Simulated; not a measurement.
## Sr on Ru(0001): change of the work function

How does one ordered layer of Sr (hcp site) change the work function of Ru(0001), and what dipole does each adsorbate carry?

Calculated with an electronic-structure code; plane-wave DFT, PBE, built-in PAW.

### 1. The structure

The cell holds 4 atoms: 4 Ru. Its edges and angles: a = 2.700 Å, b = 2.700 Å, c = 24.415 Å, α = 90.0°, β = 90.0°, γ = 60.0°. Vacuum lies along c.

### 2. The clean slab

The bare slab comes first, as the zero from which every change is counted. The two lowest layers are held at bulk places and the upper ones relax. The dipole correction removes the false field that a one-sided slab makes across the periodic vacuum, so each face gets a flat vacuum level of its own.

The input, input.yaml:

```yaml
crystal:
  lattice:
    - [2.7, 0.0, 0.0]
    - [1.35, 2.3382685902, 0.0]
    - [0.0, 0.0, 24.4152]
  atoms:
    - { symbol: Ru, position: [0.6666666667, 0.6666666667, 0.3686228251] }
    - { symbol: Ru, position: [0.0, 0.0, 0.4562076084] }
    - { symbol: Ru, position: [0.6666666667, 0.6666666667, 0.5437923916] }
    - { symbol: Ru, position: [0.0, 0.0, 0.6313771749] }
kpoints:
  mp_grid: { grid: [13, 13, 1] }
hamiltonian:
  xc: pbe
scf:
  occupations: { method: fermi_dirac, width: 0.1 }
  convergence: { dr2_threshold: 1.0e-08 }
efield:
  axis: 3
  dipole_correction: true
  ramp_position: 0.97
  ramp_width: 0.06
relax:
  f_tol: 0.02
  max_steps: 60
  constraints: [{ sites: [0, 1] }]
output:
  write_potential: true
  write_density: true
  volumetric_format: npy
```

Started as:

```sh
$ dft run input.yaml --threads 4 --pin off --max-ram 6144MiB --backend cpu --events-out ev --progress --plain --runs-dir out
```

Numbers of over 12 decimals in the logs are rounded to 6 here.

What it wrote:

```text
Engine: dft, aarch64-unknown-linux-gnu
Pseudopotentials: kind: paw
Pseudopotential: Ru, paw, valence charge 16, recommended cutoff 420 eV (normal), Ru.paw
Functional definition: PBE
  parameter kappa = 0.804
  parameter beta = 0.066725
  exchange = pbe_x(kappa = kappa, mu = beta*pi^2/3)
  correlation = pbe_c(beta = beta)
Crystal: 4 atoms, lattice volume = 154.141 Å³
Basis set: ecut = 420 eV, 3063 PW (Γ), exchange–correlation on 40×40×360 points (8 copies of the dense FFT grid, shifted against one another)
Bands: 39, of which v1, the nominal top of the filled ones, is band 32 counted from 1 (31 counted from 0)
Symmetry: 6 space group operations
k-points: 21 of 169 (time reversal used)
Non-local potential: Ru, projectors of the file, l = 0: 3, l = 1: 2, l = 2: 2, l = 3: 1
PAW form: soft (Blöchl's): semilocal exchange-correlation on the pseudo side does not see the compensation charge
PAW one-centre angular grid: Ru, 590 points (default); XC on 64 Gauss nodes
Initial density: superposition of atomic densities (neutral atoms: chi_scale 0, normalization atom), corrected by the library's trained network
Initial wavefunctions: pseudopotential atomic-orbital guess
Functional: x = pbe(κ = 0.804, μ = 0.219515), c = pbe(β = 0.066725)
SCF iter   1: F=—  HF=-23512.720402 eV  |F-HF|=—  |Δ(HF+E_count)|=         —  Δρ=7.21e-3  dr2=2.92e-1  ethr=1.77e-3  p=0.000 e·Å  D=2.55e-14 V/Å  ΔV_dip=-0.00 eV  dr2_dipole=1.56e-7  V_vac-E_F(+/−)=4.74/4.74 eV  ⟨swp⟩=7.6  Hψ=3643  notcnv=0
efield: sawtooth ramp at fractional position 0.9700 (set: `efield.ramp_position`, or a place that a band, a saddle search or an elastic batch's reference lends), width 0.0600; the density the first Hamiltonian is built on has a dipole p = 0.000 e·Å; the dipole correction subtracts the counter field D = 2.55e-14 V/Å, which shifts the + side's vacuum level by -0.00 eV against the − side's; the planar-averaged density in the ramp window peaks in size at 5.1e-6 e/Å³
preconditioner: auto → LDOS  [metal: Δε(μ)=0.017 eV  Ē_g=4.714 eV  σ=0.100 eV  W_gap=0.04  n_scr=18 (ndim 8)  ℏωp=16.9 eV  f_vac=0.584  D(μ)=4.86/eV (n_scr^D=18)  β→1.0]
SCF iter   2: F=—  HF=-23512.718036 eV  |F-HF|=—  |Δ(HF+E_count)|=   2.37e-3  Δρ=2.12e-3  dr2=1.05e-2  ethr=4.56e-4  p=0.000 e·Å  D=5.18e-6 V/Å  ΔV_dip=-0.00 eV  dr2_dipole=1.82e-9  V_vac-E_F(+/−)=4.99/4.99 eV  ⟨swp⟩=1.2  Hψ=993  notcnv=0
SCF iter   3: F=—  HF=-23512.716639 eV  |F-HF|=—  |Δ(HF+E_count)|=   1.40e-3  Δρ=6.12e-4  dr2=8.22e-4  ethr=1.63e-5  p=0.000 e·Å  D=1.15e-5 V/Å  ΔV_dip=-0.00 eV  dr2_dipole=2.13e-7  V_vac-E_F(+/−)=5.04/5.04 eV  ⟨swp⟩=2.3  Hψ=1371  notcnv=0
SCF iter   4: F=—  HF=-23512.716589 eV  |F-HF|=—  |Δ(HF+E_count)|=   5.04e-5  Δρ=1.81e-4  dr2=1.93e-4  ethr=1.28e-6  p=-0.000 e·Å  D=-3.23e-6 V/Å  ΔV_dip=0.00 eV  dr2_dipole=9.99e-8  V_vac-E_F(+/−)=5.06/5.06 eV  ⟨swp⟩=2.1  Hψ=1241  notcnv=0
SCF iter   5: F=—  HF=-23512.716566 eV  |F-HF|=—  |Δ(HF+E_count)|=   2.24e-5  Δρ=7.56e-5  dr2=1.96e-5  ethr=3.02e-7  p=0.000 e·Å  D=1.91e-6 V/Å  ΔV_dip=-0.00 eV  dr2_dipole=1.49e-9  V_vac-E_F(+/−)=5.07/5.07 eV  ⟨swp⟩=3.3  Hψ=1516  notcnv=0
SCF iter   6: F=—  HF=-23512.716563 eV  |F-HF|=—  |Δ(HF+E_count)|=   3.48e-6  Δρ=2.78e-5  dr2=1.72e-6  ethr=3.06e-8  p=-0.000 e·Å  D=-7.33e-7 V/Å  ΔV_dip=0.00 eV  dr2_dipole=7.78e-10  V_vac-E_F(+/−)=5.08/5.08 eV  ⟨swp⟩=2.2  Hψ=1233  notcnv=0
SCF iter   7: F=—  HF=-23512.716565 eV  |F-HF|=—  |Δ(HF+E_count)|=   1.72e-6  Δρ=9.74e-6  dr2=1.48e-7  ethr=2.69e-9  p=-0.000 e·Å  D=-5.60e-7 V/Å  ΔV_dip=0.00 eV  dr2_dipole=2.97e-14  V_vac-E_F(+/−)=5.08/5.08 eV  ⟨swp⟩=2.7  Hψ=1590  notcnv=0
SCF iter   8: F=—  HF=-23512.716565 eV  |F-HF|=—  |Δ(HF+E_count)|=   3.56e-7  Δρ=2.95e-6  dr2=1.12e-8  ethr=2.32e-10  p=-0.000 e·Å  D=-3.49e-8 V/Å  ΔV_dip=0.00 eV  dr2_dipole=1.59e-13  V_vac-E_F(+/−)=5.08/5.08 eV  ⟨swp⟩=2.6  Hψ=1366  notcnv=0
SCF iter   9: F=-23512.716565 eV  HF=-23512.716565 eV  |F-HF|=3.58e-9  |Δ(HF+E_count)|=   3.47e-8  Δρ=6.53e-7  dr2=8.38e-10  ethr=1.56e-11  p=-0.000 e·Å  D=-1.31e-7 V/Å  ΔV_dip=0.00 eV  dr2_dipole=9.49e-12  V_vac-E_F(+/−)=5.08/5.08 eV  ⟨swp⟩=10.1  Hψ=5922  notcnv=0
SCF 1 converged in 9 iterations: F = -23512.716565 eV  dr2 = 8.38e-10
  greatest PAW one-centre occupation: 0.998 electrons in one spin orbital (limit 2), on the Ru atom at site 3 (counted from 0), in its partial waves of l = 0
relax step   1: F+E_penalty+E_count = -23512.71656510 eV  Δ(F+E_penalty+E_count) = +0.000e0 eV  max|allowed force component| = 5.687e-1 eV/Å  Δτ_max = 0.0000 Å  (9 SCF iters, accepted)
Initial density: handed on by an earlier stage of this run
Initial wavefunctions: those handed on with the density
iter 1 solved again at ethr=3.28e-4 eV; its pass at ethr=3.10e-3 eV (dr2=2.10e-1 eV) is discarded
SCF iter   1: F=—  HF=-23512.734557 eV  |F-HF|=—  |Δ(HF+E_count)|=         —  Δρ=4.55e-3  dr2=1.86e-1  ethr=3.28e-4  p=-0.000 e·Å  D=-1.64e-8 V/Å  ΔV_dip=0.00 eV  dr2_dipole=5.81e-2  V_vac-E_F(+/−)=5.07/5.07 eV  ⟨swp⟩=1.4  Hψ=2543  notcnv=0
efield: sawtooth ramp at fractional position 0.9700 (set: `efield.ramp_position`, or a place that a band, a saddle search or an elastic batch's reference lends), width 0.0600; the density the first Hamiltonian is built on has a dipole p = -0.000 e·Å; the dipole correction subtracts the counter field D = -1.64e-8 V/Å, which shifts the + side's vacuum level by +0.00 eV against the − side's; the planar-averaged density in the ramp window peaks in size at 1.2e-6 e/Å³
preconditioner: auto → LDOS  [metal: Δε(μ)=0.006 eV  Ē_g=4.782 eV  σ=0.100 eV  W_gap=0.01  n_scr=18 (ndim 8)  ℏωp=16.9 eV  f_vac=0.589  D(μ)=4.90/eV (n_scr^D=18)  β→1.0]
SCF iter   2: F=—  HF=-23512.731296 eV  |F-HF|=—  |Δ(HF+E_count)|=   3.26e-3  Δρ=1.54e-3  dr2=8.45e-3  ethr=2.91e-4  p=0.001 e·Å  D=1.44e-3 V/Å  ΔV_dip=-0.04 eV  dr2_dipole=7.65e-4  V_vac-E_F(+/−)=5.02/5.06 eV  ⟨swp⟩=1.8  Hψ=925  notcnv=0
SCF iter   3: F=—  HF=-23512.731483 eV  |F-HF|=—  |Δ(HF+E_count)|=   1.87e-4  Δρ=1.65e-3  dr2=1.01e-2  ethr=1.32e-5  p=0.002 e·Å  D=1.86e-3 V/Å  ΔV_dip=-0.05 eV  dr2_dipole=1.82e-4  V_vac-E_F(+/−)=5.02/5.07 eV  ⟨swp⟩=3.0  Hψ=1759  notcnv=0
SCF iter   4: F=—  HF=-23512.729034 eV  |F-HF|=—  |Δ(HF+E_count)|=   2.45e-3  Δρ=2.70e-4  dr2=2.25e-4  ethr=1.32e-5  p=0.002 e·Å  D=1.79e-3 V/Å  ΔV_dip=-0.04 eV  dr2_dipole=1.54e-5  V_vac-E_F(+/−)=5.02/5.06 eV  ⟨swp⟩=2.4  Hψ=1265  notcnv=0
SCF iter   5: F=—  HF=-23512.728993 eV  |F-HF|=—  |Δ(HF+E_count)|=   4.01e-5  Δρ=6.51e-5  dr2=1.55e-5  ethr=3.52e-7  p=0.001 e·Å  D=1.73e-3 V/Å  ΔV_dip=-0.04 eV  dr2_dipole=4.01e-7  V_vac-E_F(+/−)=5.02/5.06 eV  ⟨swp⟩=3.1  Hψ=1625  notcnv=0
SCF iter   6: F=—  HF=-23512.729002 eV  |F-HF|=—  |Δ(HF+E_count)|=   8.14e-6  Δρ=2.78e-5  dr2=1.49e-6  ethr=2.41e-8  p=0.002 e·Å  D=1.76e-3 V/Å  ΔV_dip=-0.04 eV  dr2_dipole=2.31e-8  V_vac-E_F(+/−)=5.02/5.06 eV  ⟨swp⟩=2.4  Hψ=1314  notcnv=0
SCF iter   7: F=—  HF=-23512.729002 eV  |F-HF|=—  |Δ(HF+E_count)|=   8.52e-7  Δρ=7.79e-6  dr2=1.88e-7  ethr=2.33e-9  p=0.002 e·Å  D=1.79e-3 V/Å  ΔV_dip=-0.04 eV  dr2_dipole=6.00e-9  V_vac-E_F(+/−)=5.01/5.06 eV  ⟨swp⟩=3.0  Hψ=1526  notcnv=0
SCF iter   8: F=—  HF=-23512.729003 eV  |F-HF|=—  |Δ(HF+E_count)|=   1.32e-7  Δρ=2.85e-6  dr2=2.67e-8  ethr=2.94e-10  p=0.002 e·Å  D=1.79e-3 V/Å  ΔV_dip=-0.04 eV  dr2_dipole=5.35e-11  V_vac-E_F(+/−)=5.01/5.06 eV  ⟨swp⟩=2.5  Hψ=1352  notcnv=0
SCF iter   9: F=-23512.729003 eV  HF=-23512.729003 eV  |F-HF|=7.77e-9  |Δ(HF+E_count)|=   7.55e-8  Δρ=1.13e-6  dr2=3.58e-9  ethr=1.56e-11  p=0.002 e·Å  D=1.80e-3 V/Å  ΔV_dip=-0.04 eV  dr2_dipole=3.40e-10  V_vac-E_F(+/−)=5.01/5.06 eV  ⟨swp⟩=10.7  Hψ=6234  notcnv=0
SCF 2 converged in 9 iterations: F = -23512.729003 eV  dr2 = 3.58e-9
relax step   2: F+E_penalty+E_count = -23512.72900266 eV  Δ(F+E_penalty+E_count) = -1.244e-2 eV  max|allowed force component| = 2.629e-1 eV/Å  Δτ_max = 0.0691 Å  (9 SCF iters, accepted)
SCF iter   1: F=—  HF=-23512.733546 eV  |F-HF|=—  |Δ(HF+E_count)|=         —  Δρ=2.32e-3  dr2=4.65e-2  ethr=6.05e-4  p=0.002 e·Å  D=1.80e-3 V/Å  ΔV_dip=-0.04 eV  dr2_dipole=1.26e-2  V_vac-E_F(+/−)=5.02/5.06 eV  ⟨swp⟩=2.4  Hψ=1350  notcnv=0
efield: sawtooth ramp at fractional position 0.9700 (set: `efield.ramp_position`, or a place that a band, a saddle search or an elastic batch's reference lends), width 0.0600; the density the first Hamiltonian is built on has a dipole p = 0.002 e·Å; the dipole correction subtracts the counter field D = 1.80e-3 V/Å, which shifts the + side's vacuum level by -0.04 eV against the − side's; the planar-averaged density in the ramp window peaks in size at 1.5e-6 e/Å³
preconditioner: auto → LDOS  [metal: Δε(μ)=0.016 eV  Ē_g=4.749 eV  σ=0.100 eV  W_gap=0.04  n_scr=18 (ndim 8)  ℏωp=16.9 eV  f_vac=0.586  D(μ)=4.94/eV (n_scr^D=18)  β→1.0]
SCF iter   2: F=—  HF=-23512.732789 eV  |F-HF|=—  |Δ(HF+E_count)|=   7.57e-4  Δρ=7.23e-4  dr2=2.24e-3  ethr=7.27e-5  p=0.001 e·Å  D=1.69e-3 V/Å  ΔV_dip=-0.04 eV  dr2_dipole=5.51e-4  V_vac-E_F(+/−)=5.02/5.06 eV  ⟨swp⟩=1.2  Hψ=991  notcnv=0
SCF iter   3: F=—  HF=-23512.732656 eV  |F-HF|=—  |Δ(HF+E_count)|=   1.33e-4  Δρ=6.97e-4  dr2=1.49e-3  ethr=3.49e-6  p=0.001 e·Å  D=1.11e-3 V/Å  ΔV_dip=-0.03 eV  dr2_dipole=1.08e-4  V_vac-E_F(+/−)=5.03/5.06 eV  ⟨swp⟩=3.0  Hψ=1765  notcnv=0
SCF iter   4: F=—  HF=-23512.732358 eV  |F-HF|=—  |Δ(HF+E_count)|=   2.98e-4  Δρ=2.53e-4  dr2=1.97e-4  ethr=2.33e-6  p=0.001 e·Å  D=1.15e-3 V/Å  ΔV_dip=-0.03 eV  dr2_dipole=3.60e-5  V_vac-E_F(+/−)=5.03/5.06 eV  ⟨swp⟩=2.0  Hψ=1128  notcnv=0
SCF iter   5: F=—  HF=-23512.732332 eV  |F-HF|=—  |Δ(HF+E_count)|=   2.65e-5  Δρ=4.90e-5  dr2=9.78e-6  ethr=3.08e-7  p=0.001 e·Å  D=1.25e-3 V/Å  ΔV_dip=-0.03 eV  dr2_dipole=9.24e-7  V_vac-E_F(+/−)=5.03/5.06 eV  ⟨swp⟩=2.2  Hψ=1308  notcnv=0
SCF iter   6: F=—  HF=-23512.732330 eV  |F-HF|=—  |Δ(HF+E_count)|=   2.10e-6  Δρ=1.38e-5  dr2=4.37e-7  ethr=1.53e-8  p=0.001 e·Å  D=1.26e-3 V/Å  ΔV_dip=-0.03 eV  dr2_dipole=8.07e-9  V_vac-E_F(+/−)=5.03/5.06 eV  ⟨swp⟩=2.5  Hψ=1587  notcnv=0
SCF iter   7: F=—  HF=-23512.732330 eV  |F-HF|=—  |Δ(HF+E_count)|=   1.59e-7  Δρ=4.30e-6  dr2=5.39e-8  ethr=6.84e-10  p=0.001 e·Å  D=1.26e-3 V/Å  ΔV_dip=-0.03 eV  dr2_dipole=8.06e-9  V_vac-E_F(+/−)=5.03/5.06 eV  ⟨swp⟩=2.8  Hψ=1596  notcnv=0
SCF iter   8: F=-23512.732330 eV  HF=-23512.732330 eV  |F-HF|=9.12e-9  |Δ(HF+E_count)|=   4.31e-8  Δρ=1.41e-6  dr2=7.22e-9  ethr=1.56e-11  p=0.001 e·Å  D=1.26e-3 V/Å  ΔV_dip=-0.03 eV  dr2_dipole=1.61e-10  V_vac-E_F(+/−)=5.03/5.06 eV  ⟨swp⟩=11.0  Hψ=6417  notcnv=0
SCF 3 converged in 8 iterations: F = -23512.732330 eV  dr2 = 7.22e-9
relax step   3: F+E_penalty+E_count = -23512.73233009 eV  Δ(F+E_penalty+E_count) = -3.327e-3 eV  max|allowed force component| = 1.603e-2 eV/Å  Δτ_max = 0.0311 Å  (8 SCF iters, accepted)
NSCF: frozen V_eff on 21 k-points
the band table was solved once a step of the walk had ended and its energy, with any forces and stress, was formed, with the checks that follow a solve (3588 applications of the Hamiltonian). They found nothing against the state; the energy, forces and stress were not computed again (output.eigenvalues in the input reference)
WARN: The input density's exchange-correlation potential varies sharply where the density is thin. Do not read a vacuum level from v_tot or v_xc, or from such a field of the output density. On a cell that repeats whose density bears no net charge and no dipole along the vacuum's axis use v_es (v_loc + v_h of the components); under efield.dipole_correction with no amplitude use v_es + v_field, which holds any external [...]
SCF converged after 8 iterations
Free energy (F): -23512.732330 eV
Harris-Foulkes:  -23512.732330 eV  (|F-HF|=9.12e-9)
Internal energy: -23512.571401 eV  (E = F + TS)
E sigma→0 (E₀):  -23512.651866 eV
Entropy (-TS):   -0.160929 eV (-40.232 meV/atom)
Fermi energy:    5.082698 eV
Dipole field:    D = 0.001282 V/Å  (p = 0.001092 e·Å, saw-weighted, corrected)
Work function:   Φ+ = 5.0297 eV   Φ− = 5.0610 eV
Levels:          The Fermi level and band energies are counted from a zero that moves with the ramp; work functions are not
--- Per-component energies (eV) ---
  E_band       = -1381.779936
  E_kinetic    = 2053.729410
  E_local      = -108503.048941  (includes V_loc(G=0)·N_el)
  E_nonlocal   = 1374.272099
  E_hartree    = 52766.973223
  E_xc         = -759.275095
  E_vxc        = -952.836403  (∫ρ·V_xc dr)
  E_paw        = -13843.631280  (= ΣΔE_a)
  E_vpaw       = -887.854998  (= ΣTr[D̂ρ^β])
  E_aug_tail   = -0.000771  (compensation charges beyond the density's cutoff)
  E_efield     = 0.000001  (sawtooth field / dipole correction)
  E_vefield    = 0.000354  (∫n·V_field dr)
  E_ewald      = 43398.409952
  E_smearing   = -0.160929  (= −TS)
  E_closure    = -0.000000  (closes the sum)
  Σ components = -23512.732330   (vs F -23512.732330, Δ=0.00e0)
--- Forces (eV/Å), atoms counted from 1 ---
  atom   1  Ru     0.00000000     0.00000000     0.52167281
  atom   2  Ru    -0.00000000     0.00000000    -0.50687210
  atom   3  Ru    -0.00000000    -0.00000000    -0.01602522
  atom   4  Ru    -0.00000000     0.00000000     0.00121744
  max |Σ_I F_I| component: 7.07e-6 eV/Å
--- Band table (eV; the first three rows and the last of 21) ---
  k-point 0: bands = [... 28 lower, 3.1048, 3.1048, 3.3074, 4.2667, 4.2667, 5.1722, 5.2424, 5.2424, ... 3 higher]
  k-point 1: bands = [... 28 lower, 3.1072, 3.2475, 3.3708, 4.1224, 4.2142, 4.7442, 5.0216, 5.1917, ... 3 higher]
  k-point 2: bands = [... 28 lower, 3.2440, 3.4232, 3.6628, 3.6911, 4.1403, 4.2651, 4.7995, 5.1010, ... 3 higher]
  k-point 20: bands = [... 28 lower, 3.1763, 3.8359, 4.4677, 5.6416, 5.6738, 5.8513, 6.2428, 6.4258, ... 3 higher]
--- Relaxed structure (3 steps of the walk, 3 accepted, 0 SCFs on fresh bases) ---
  F+E_penalty+E_count = -23512.73233009 eV   max|allowed force component| = 1.603e-2 eV/Å
  atoms:
    - { symbol: Ru, position: [0.666667, 0.666667, 0.3686228251] }
    - { symbol: Ru, position: [0.0, 0.0, 0.456208] }
    - { symbol: Ru, position: [0.666667, 0.666667, 0.544645] }
    - { symbol: Ru, position: [-1.5625773380187427e-18, 0, 0.629821] }
```

The job ended after 8.1 s (4 threads of Arm Neoverse V2, shared host; peak memory 0.5 GiB).

The steps of the relaxation:

```tsv
step	energy less that of the first step (eV)	largest force component (eV/Å)
1	0.0000	0.5687
2	-0.0124	0.2629
3	-0.0158	0.0160
```

The run keeps the 6 symmetry operations that it works with, so distortions that break them were not tested.

The atoms that moved most (Å):

```tsv
atom	dx	dy	dz	length
Ru4	0.000	0.000	-0.038	0.038
Ru3	0.000	0.000	0.021	0.021
```

Numbers from this step:

| Property | Result |
| --- | --- |
| energy at zero smearing | -23512.6519 eV |
| work function, upper face | 5.030 eV |
| work function, lower face | 5.061 eV |
| dipole along the normal | 0.001092 e·Å |
| step between the vacuum levels | -0.03130 eV |

Running mean over 2.138 Å of the planar mean; the ramp of the sawtooth is left out. The electron's electrostatic potential energy less the Fermi level by z:

z (Å), electron's electrostatic potential energy less the Fermi level (eV) and a bar from the least value:
```
      3.0        5.1 ##############################
      3.5        5.1 ##############################
      4.0        5.1 ##############################
      4.5        5.1 ##############################
      5.0        5.1 ##############################
      5.5        5.0 ##############################
      6.0        5.0 ##############################
      6.5        4.7 ##############################
      7.0        3.9 ############################
      7.5        0.7 ########################
      8.0       -6.3 #############
      8.5      -12.4 #####
      9.0      -14.3 ##
      9.5      -14.5 #
     10.0      -14.7 #
     10.5      -14.7 #
     11.0      -14.8 #
     11.5      -14.8 #
     12.0      -14.6 #
     12.5      -14.6 #
     13.0      -14.9 #
     13.5      -15.0 #
     14.0      -15.5 
     14.5      -15.5 
     15.0      -14.9 #
     15.5      -14.2 ##
     16.0      -11.4 ######
     16.5       -4.4 ################
     17.0        1.9 #########################
     17.5        4.2 #############################
     18.0        4.8 ##############################
     18.5        5.0 ##############################
     19.0        5.0 ##############################
     19.5        5.0 ##############################
     20.0        5.0 ##############################
     20.5        5.0 ##############################
     21.0        5.0 ##############################
```

The relaxation took 3 steps and lowered the energy by 0.016 eV; the largest force on the free atoms ends at 0.016 eV/Å.

The work function of the upper face is 5.03 eV.

[end of part 1 of 4]

[Logs are printed without paths, hosts, clocks, repeated set-up lines and the standing remarks that a program may print on its own settings, such as how far it seeks lower states.]

[Hosts, paths, dates, database ids (printed as entryN), source tags and the programs' standing remarks are cut or masked in the printed files.]

[Maps of the electrostatic potential energy from the program leave out the sawtooth potential of an applied field or a dipole correction, so their vacuum need not be flat; planar profiles and work functions include it.]
